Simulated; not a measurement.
# Calculated records

```cif
data_siag9
_symmetry_space_group_name_H-M 'P 1'
_symmetry_Int_Tables_number 1
_cell_length_a 8.1800
_cell_length_b 2.8921
_cell_length_c 23.0841
_cell_angle_alpha 90.000
_cell_angle_beta 90.000
_cell_angle_gamma 90.000
_cell_volume 546.10
loop_
_atom_site_label
_atom_site_type_symbol
_atom_site_fract_x
_atom_site_fract_y
_atom_site_fract_z
_atom_site_occupancy
Ag1 Ag 0.00000 0.00000 0.36822 1
Ag2 Ag 0.50000 0.00000 0.36822 1
Ag3 Ag 0.25000 0.50000 0.43086 1
Ag4 Ag 0.75000 0.50000 0.43086 1
Ag5 Ag 0.00000 0.00000 0.49401 1
Ag6 Ag 0.50000 0.00000 0.49174 1
Ag7 Ag 0.25543 0.50000 0.56025 1
Ag8 Ag 0.74457 0.50000 0.56025 1
Ag9 Ag 0.00000 0.00000 0.61626 1
Si10 Si 0.50000 0.00000 0.60458 1
_calc_subject 'Simulated STM of Ag(110)-(1x2)-Si surface alloy'
_calc_method 'plane-wave DFT, PBE-D3(BJ), built-in PAW; Tersoff-Hamann images (and 1 further level or step)'
_calc_program 'unnamed code'
_calc_settings_of_one_run 'cutoff 420 eV, 8×20×1 k-mesh, Fermi-Dirac occupations, smearing width 0.05 eV, surface Ag(110)-(1x2)-Si surface alloy, biases (-0.3, -1, -2, 0.3, 1, 2) V, heights (2.5, 4) Å'
_calc_cost '4 runs, 7.3 min in all on 4 threads of Intel Xeon Platinum 8259CL at 2.50GHz (Skylake/Cascade Lake), shared host (the runs of this entry)'
_calc_notes 'The program’s warnings: xc potential rough in thin density. The in-plane cell was held at the value typed in, not relaxed. Spin-orbit coupling is left out, which matters for the bands of elements this heavy.'
_calc_work_function '4.32 eV'
_calc_filled_states_sample_bias_minus_0p3_v_setpoint_the_mean_density_at_2p5_a 'corrugation 0.66 Å, highest over Si'
_calc_filled_states_sample_bias_minus_0p3_v_setpoint_the_mean_density_at_4_a 'corrugation 0.34 Å, highest over Si'
_calc_filled_states_sample_bias_minus_1_v_setpoint_the_mean_density_at_2p5_a 'corrugation 0.70 Å, highest over Ag'
_calc_filled_states_sample_bias_minus_1_v_setpoint_the_mean_density_at_4_a 'corrugation 0.39 Å, highest over Ag'
_calc_filled_states_sample_bias_minus_2_v_setpoint_the_mean_density_at_2p5_a 'corrugation 0.62 Å, highest over Ag'
_calc_filled_states_sample_bias_minus_2_v_setpoint_the_mean_density_at_4_a 'corrugation 0.37 Å, highest over Ag'
_calc_empty_states_sample_bias_plus_0p3_v_setpoint_the_mean_density_at_2p5_a 'corrugation 0.82 Å, highest over Si'
_calc_empty_states_sample_bias_plus_0p3_v_setpoint_the_mean_density_at_4_a 'corrugation 0.36 Å, highest over Si'
_calc_empty_states_sample_bias_plus_1_v_setpoint_the_mean_density_at_2p5_a 'corrugation 0.85 Å, highest over Ag'
_calc_empty_states_sample_bias_plus_1_v_setpoint_the_mean_density_at_4_a 'corrugation 0.49 Å, highest over Ag'
_calc_empty_states_sample_bias_plus_2_v_setpoint_the_mean_density_at_2p5_a 'corrugation 1.3 Å, highest over Ag'
_calc_empty_states_sample_bias_plus_2_v_setpoint_the_mean_density_at_4_a 'corrugation 0.99 Å, highest over Ag'
```

[Logs are printed without paths, hosts, clocks, repeated set-up lines and the standing remarks that a program may print on its own settings, such as how far it seeks lower states.]

[Hosts, paths, dates, database ids (printed as entryN), source tags and the programs' standing remarks are cut or masked in the printed files.]
